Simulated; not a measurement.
# Does disorder add resistance in series? W(100) layers with 50 % Cu

Two lengths of the disordered region are known. What area resistance does the third give?

Set-up. Plane waves with PAW datasets at their recommended cutoffs (420 eV for most), Fermi-Dirac smearing; ballistic transmission by layer matching. The area resistance is RA = A (h/2e²)(1/T − 1/N), with T the zone-mean transmission per spin and N the lead's channels, both averaged over a few energies near the Fermi level; for magnets each spin is taken apart, with h/e², and the two conduct in parallel. Lateral cell 2x2, PBE, a fresh random draw for each length.

The runs, with one result withheld:

| length (Å) | channels N | RA (fΩ m²) |
| --- | --- | --- |
| 6.33 | 5.323 | 2.41 |
| 12.7 | 5.354 | 3.22 |
| 19.0 | 5.323 | ? |

**Fit on the rows shown.**

Ohm's law makes RA linear in the length: the slope is (3.22 − 2.41)/(12.7 − 6.33) = 0.128 fΩ m² per Å, or 128 µΩ cm. Then 3.22 + 0.128 × 6.33. Predicted: 4.03 fΩ m².

What the run gave:

5.63 fΩ m², so the prediction is 28 % too low. The three lengths together give 254 µΩ cm. Single draws scatter; these runs don't part the causes of the miss, and leave the question open.

**Limits.** The scatterers repeat sideways with the small cell. The slope is a raw one; a model of isotropic scattering puts it 1.00 times the bulk value over these lengths. Atoms sit unrelaxed on the host's lattice, and the pair may not mix at random in practice. Spin-orbit coupling is left out, which matters for W.

Measured cost of this study's runs, whether or not they are used above (SCF and transmission, PBE, k-mesh 4×4×1, cutoff 420 eV), all on 4 threads of Arm Neoverse V1, shared host:

| formula | atoms | wall time |
| --- | --- | --- |
| CuW6 | 56 | 12 min |
| Cu2W7 | 72 | 28 min |
| Cu3W8 | 88 | 39 min |
